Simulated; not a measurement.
# SnS2/HfS2: short-period superlattices, part 2 of 2

Wanted: band edges and complex bands along the stacking of SnS2/HfS2. The crystals are SnS2 1T layers and HfS2 1T layers, on a common net of side 3.655 Å (-0.7 % and +0.7 % against typed lattice constants near PBE's). Layer spacings come from each crystal relaxed along the normal on that net, and the joins take the mean spacing. The stacks are then relaxed. The first steps treat the bulk crystals alone.

PBE+D3(BJ) DFT, plane waves, PAW files (the session's first sound run).

So far, gap on path (eV): step 3 (the bulk crystal and its band edges, strain -0.0068, crystal SnS2 1T layers) 1.26; step 5 (band edges, strain 0.0069, crystal HfS2 1T layers) 0.919; step 7 (band edges of the superlattice, atomic layers of each crystal 12×6) 1.01.

## 10. Band edges of the superlattice, atomic layers of each crystal 6×6

This step: PBE DFT, plane waves, PAW files.

Another period, with its own band edges.

Input file input.yaml:

```yaml
crystal:
  lattice:
    - [3.655, 0.0, 0.0]
    - [-1.8275, 3.1653228508, 0.0]
    - [0.0, 0.0, 23.1201181372]
  atoms:
    - { symbol: S, position: [0.3333333333, 0.6666666667, 0.0] }
    - { symbol: Sn, position: [0.0, 0.0, 0.0641593004] }
    - { symbol: S, position: [0.6666666667, 0.3333333333, 0.1283186007] }
    - { symbol: S, position: [0.3333333333, 0.6666666667, 0.2521551352] }
    - { symbol: Sn, position: [0.0, 0.0, 0.3163144356] }
    - { symbol: S, position: [0.6666666667, 0.3333333333, 0.380473736] }
    - { symbol: S, position: [0.3333333333, 0.6666666667, 0.5043119415] }
    - { symbol: Hf, position: [0.0, 0.0, 0.5663144356] }
    - { symbol: S, position: [0.6666666667, 0.3333333333, 0.6283169297] }
    - { symbol: S, position: [0.3333333333, 0.6666666667, 0.7521568063] }
    - { symbol: Hf, position: [0.0, 0.0, 0.8141593004] }
    - { symbol: S, position: [0.6666666667, 0.3333333333, 0.8761617944] }
kpoints:
  mp_grid: { grid: [8, 8, 2] }
  band_path: { path: [VBM, CBM], npoints: 24 }
scf:
  occupations: { method: fixed }
  max_iter: 120
hamiltonian:
  xc: pbe
output:
  eigenvalues: true
  write_potential: true
  write_density: true
  volumetric_format: npy
```

The run is started by

```console
$ dft run input.yaml --threads 4 --pin off --max-ram 8192MiB --backend cpu --events-out ev --progress --plain --runs-dir out
```

It took 40 s on 4 threads of Arm Neoverse V1, shared host; peak memory 0.89 GiB.

Numbers from this step:

```
free energy         : -50719.1219 eV
gap on the k-mesh   : 0.9959 eV
gap on path         : 0.9799 eV, by band count; negative where bands overlap
edge places on path : 0, 1.006 1/A along the path
```

The electronic bands at the labelled points (eV, zero at the Fermi level (highest filled level under fixed occupations); v1 is the highest filled band, c1 the lowest empty one):

```csv
point,v4,v3,v2,v1,c1,c2,c3,c4
VBM,-0.50,-0.44,-0.37,0.02,1.96,2.00,2.05,2.07
halfway,-0.73,-0.61,-0.48,-0.37,1.62,1.65,2.05,2.35
CBM,-0.98,-0.91,-0.84,-0.64,1.00,1.08,1.28,1.40
```

The searched edges give 0.980 eV, against 0.996 eV on the mesh.

## 11. Minibands and complex bands along the stacking, atomic layers of each crystal 6×6

This step: PBE DFT, plane waves, PAW files; complex bands by layer matching along the plane's normal.

Changes to input.yaml since step 10:

```diff
@@ -20,3 +20,2 @@
   mp_grid: { grid: [8, 8, 2] }
-  band_path: { path: [VBM, CBM], npoints: 24 }
 scf:
@@ -28,4 +27,6 @@
   eigenvalues: true
-  write_potential: true
-  write_density: true
-  volumetric_format: npy
+  transmission:
+    leads: [[0, 0]]
+    kpoints: [[0.0, 0.0], [0.0, -0.5]]
+    e_range: [-1.5, 2.48]
+    de: 0.06
```

Run time: 14 s. Hardware: 4 threads; peak memory 0.89 GiB.

Numbers from this step:

| Item | Value |
| --- | --- |
| decay constant at the filling level, zone centre | 0.1387 Å⁻¹ |
| decay constant at the filling level, slowest listed point | 0.1387 Å⁻¹ |

Lower lead, k parallel (0, 0); values up to 0.7795 1/Å, a degenerate pair printed once or twice; energies at which all values exceed this have no row. Im kz of the slowest decaying states against energy, zero at the highest filled level on the SCF mesh:

```csv
energy (eV),decay 1 (Å⁻¹),decay 2 (Å⁻¹),decay 3 (Å⁻¹)
-1.380,0.641,-,-
-1.200,0.533,-,-
-1.020,0.00298,0.342,-
-0.780,0.312,-,-
-0.600,0.167,-,-
-0.420,0.00867,0.259,-
-0.180,0.158,-,-
0.000,0.00291,0.392,-
0.180,0.0919,0.466,-
0.420,0.132,0.524,-
0.600,0.150,0.552,-
0.780,0.162,0.573,-
1.020,0.169,0.592,-
1.200,0.169,0.601,-
1.380,0.163,0.607,-
1.620,0.142,0.610,-
1.800,0.102,0.607,0.685
1.980,0.0427,0.640,-
2.220,0.101,0.609,0.765
2.400,0.0652,0.602,0.744
```

Lower lead, k parallel (0, -0.5); values up to 0.7795 1/Å, a degenerate pair printed once or twice; energies at which all values exceed this have no row. The Im kz of the slowest decaying states by energy, zero at the highest filled level on the SCF mesh:

```csv
energy (eV),decay 1 (Å⁻¹),decay 2 (Å⁻¹),decay 3 (Å⁻¹),decay 4 (Å⁻¹)
-1.50,0.0612,0.220,0.356,-
-1.32,0.0485,0.133,0.320,-
-1.20,0.0757,0.122,0.216,-
-1.02,0.186,0.349,-,-
-0.84,0.0349,0.378,-,-
-0.72,0.0833,0.174,0.388,-
-0.54,0.150,0.252,0.398,-
-0.42,0.177,0.314,0.401,-
-0.24,0.204,0.372,0.402,-
-0.06,0.223,0.399,0.412,0.768
0.00,0.228,0.397,0.423,0.762
0.06,0.232,0.395,0.433,0.756
0.24,0.240,0.384,0.459,0.738
0.42,0.243,0.366,0.480,0.720
0.54,0.242,0.350,0.491,0.709
0.72,0.239,0.307,0.505,0.691
0.90,0.227,0.517,0.673,-
1.02,0.268,0.523,0.662,-
1.20,0.104,0.276,0.530,0.645
1.38,0.174,0.181,0.536,0.629
1.50,0.208,0.278,0.539,0.618
1.68,0.261,0.322,0.541,0.603
1.80,0.285,0.337,0.542,0.593
1.98,0.311,0.351,0.542,0.578
2.16,0.331,0.359,0.541,0.563
2.28,0.342,0.361,0.539,0.553
2.46,0.358,0.535,0.538,-
```

At the listed wavevectors the last open channel is at -0.06 eV and the next at +1.02 eV on the grid. At +0.48 eV, the grid energy nearest the filling level (the middle of the gap on the SCF mesh), the slowest state at the listed wavevectors decays with κ = 0.139 Å⁻¹, its amplitude falling by e over 7.2 Å.

## 12. Relaxing the interfaces, stack SnS2 3 / HfS2 9, atomic layers of each crystal 3×9

This step: PBE+D3(BJ) DFT, plane waves, PAW files.

System of this step: SnS2 (3) / HfS2 (9). The cell holds 12 atoms: 8 S, 1 Sn and 3 Hf. Cell: a = 3.655 Å, b = 3.655 Å, c = 23.020 Å, α = 90.0°, β = 90.0°, γ = 120.0°. Regions: 0: SnS2, 3 atoms (2 S and 1 Sn); 1: HfS2, 9 atoms (6 S and 3 Hf). The structure's axis is c.

Input file input.yaml:

```yaml
crystal:
  lattice:
    - [3.655, 0.0, 0.0]
    - [-1.8275, 3.1653228508, 0.0]
    - [0.0, 0.0, 23.0204641748]
  atoms:
    - { symbol: S, position: [0.3333333333, 0.6666666667, 0.0] }
    - { symbol: Sn, position: [0.0, 0.0, 0.0644370414] }
    - { symbol: S, position: [0.6666666667, 0.3333333333, 0.1288740829] }
    - { symbol: S, position: [0.3333333333, 0.6666666667, 0.2532483753] }
    - { symbol: Hf, position: [0.0, 0.0, 0.3155192738] }
    - { symbol: S, position: [0.6666666667, 0.3333333333, 0.3777901723] }
    - { symbol: S, position: [0.3333333333, 0.6666666667, 0.5021661429] }
    - { symbol: Hf, position: [0.0, 0.0, 0.5644370414] }
    - { symbol: S, position: [0.6666666667, 0.3333333333, 0.6267079399] }
    - { symbol: S, position: [0.3333333333, 0.6666666667, 0.7510839106] }
    - { symbol: Hf, position: [0.0, 0.0, 0.8133548091] }
    - { symbol: S, position: [0.6666666667, 0.3333333333, 0.8756257076] }
kpoints:
  mp_grid: { grid: [8, 8, 2] }
scf:
  occupations: { method: fixed }
  max_iter: 120
hamiltonian:
  xc: pbe
  dispersion: d3bj
output:
  eigenvalues: false
  forces: true
relax:
  f_tol: 0.02
  max_steps: 40
```

Wall time 9.1 s (4 threads); peak memory 0.98 GiB.

Hardly anything moved in the relaxation; the energy changed by under 0.2 meV an atom.

The largest force component on a free atom ends at 0.013 eV/Å.

## 13. Band edges of the superlattice, atomic layers of each crystal 3×9

This step: PBE DFT, plane waves, PAW files.

Changes to input.yaml since step 12:

```diff
@@ -20,2 +20,3 @@
   mp_grid: { grid: [8, 8, 2] }
+  band_path: { path: [VBM, CBM], npoints: 24 }
 scf:
@@ -25,8 +26,6 @@
   xc: pbe
-  dispersion: d3bj
 output:
-  eigenvalues: false
-  forces: true
-relax:
-  f_tol: 0.02
-  max_steps: 40
+  eigenvalues: true
+  write_potential: true
+  write_density: true
+  volumetric_format: npy
```

Run time: 43 s. Hardware: 4 threads; peak memory 0.93 GiB.

Electronic bands along the path, in eV, zero at the Fermi level (highest filled level under fixed occupations); v1 is the highest filled band, c1 the lowest empty one:

```csv
point,v4,v3,v2,v1,c1,c2,c3,c4
VBM,-0.45,-0.38,-0.34,0.00,1.82,1.84,1.87,1.88
halfway,-0.88,-0.69,-0.58,-0.44,1.48,1.50,1.53,2.09
CBM,-1.25,-1.03,-0.99,-0.81,0.88,1.06,1.07,1.31
```

The searched edges give 0.879 eV, against 0.883 eV on the mesh.

## 14. Minibands and complex bands along the stacking, atomic layers of each crystal 3×9

This step: PBE DFT, plane waves, PAW files; complex bands by layer matching along the plane's normal.

Changes to input.yaml since step 13:

```diff
@@ -20,3 +20,2 @@
   mp_grid: { grid: [8, 8, 2] }
-  band_path: { path: [VBM, CBM], npoints: 24 }
 scf:
@@ -28,4 +27,6 @@
   eigenvalues: true
-  write_potential: true
-  write_density: true
-  volumetric_format: npy
+  transmission:
+    leads: [[0, 0]]
+    kpoints: [[0.0, 0.0], [0.0, -0.5]]
+    e_range: [-1.5, 2.38]
+    de: 0.06
```

The job ended after 17 s (4 threads; peak memory 0.92 GiB).

At the listed wavevectors the last open channel is at -0.06 eV and the next at +0.90 eV on the grid. At +0.42 eV, the grid energy nearest the filling level (the middle of the gap on the SCF mesh), the slowest state at the listed wavevectors decays with κ = 0.140 Å⁻¹, its amplitude falling by e over 7.2 Å.

## 15. A check of the settings

This step: PBE DFT, plane waves, PAW files; complex bands by layer matching along the plane's normal; changed: scf.occupations.method = "gaussian", scf.occupations.width = 0.3.

This run repeats an earlier one, its twin (the minibands run), with two settings changed (scf.occupations.method, scf.occupations.width; files written aside). It is meant to test how much rests on the smearing.

Changes to input.yaml since step 14:

```diff
@@ -21,3 +21,3 @@
 scf:
-  occupations: { method: fixed }
+  occupations: { method: gaussian, width: 0.3 }
   max_iter: 120
```

Wall time 17 s (4 threads); peak memory 0.92 GiB.

Residual by cycle:

cycle, log10 residual and a bar from the least value:
```
        1       -2.3 ##############################
        2       -2.9 ###########################
        3       -3.3 ########################
        4       -4.4 ##################
        5       -4.9 ###############
        6       -5.9 #########
        7       -6.5 ######
        8       -7.5
```

The run finished with changed settings (scf.occupations.method = "gaussian" and scf.occupations.width = 0.3); it serves as a test.

Side by side:

```csv
quantity,this run,sound run,difference
free energy (eV),-60419.86,-60419.86,-2.8e-4
Fermi energy (eV),9.1795,8.7494,0.430
"decay constant at the filling level, zone centre (Å⁻¹)",0.14112,0.13966,0.00146
"decay constant at the filling level, slowest listed point (Å⁻¹)",0.1411,0.1397,0.00140
```

## 16. Outcome

| Item | Value |
| --- | --- |
| gap, 12+6 layers | 1.01 eV |
| gap, 6+6 layers | 0.980 eV |
| gap, 3+9 layers | 0.879 eV |
| least decay at +0.54 eV, listed points, 12+6 layers | 0.141 Å⁻¹ |
| least decay at +0.48 eV, listed points, 6+6 layers | 0.139 Å⁻¹ |
| least decay at +0.42 eV, listed points, 3+9 layers | 0.140 Å⁻¹ |

In words: The gap is smallest for 3+9 layers and largest for 12+6, a spread of 0.14 eV (0.879 to 1.01 eV). Both layers differ between these two. Thickening the first crystal alone, from 6 to 12 planes, takes the gap from 0.980 to 1.01 eV. A semilocal functional narrows gaps.

[Logs are printed without paths, hosts, clocks, repeated set-up lines and the standing remarks that a program may print on its own settings, such as how far it seeks lower states.]

[Hosts, paths, dates, database ids (printed as entryN), source tags and the programs' standing remarks are cut or masked in the printed files.]
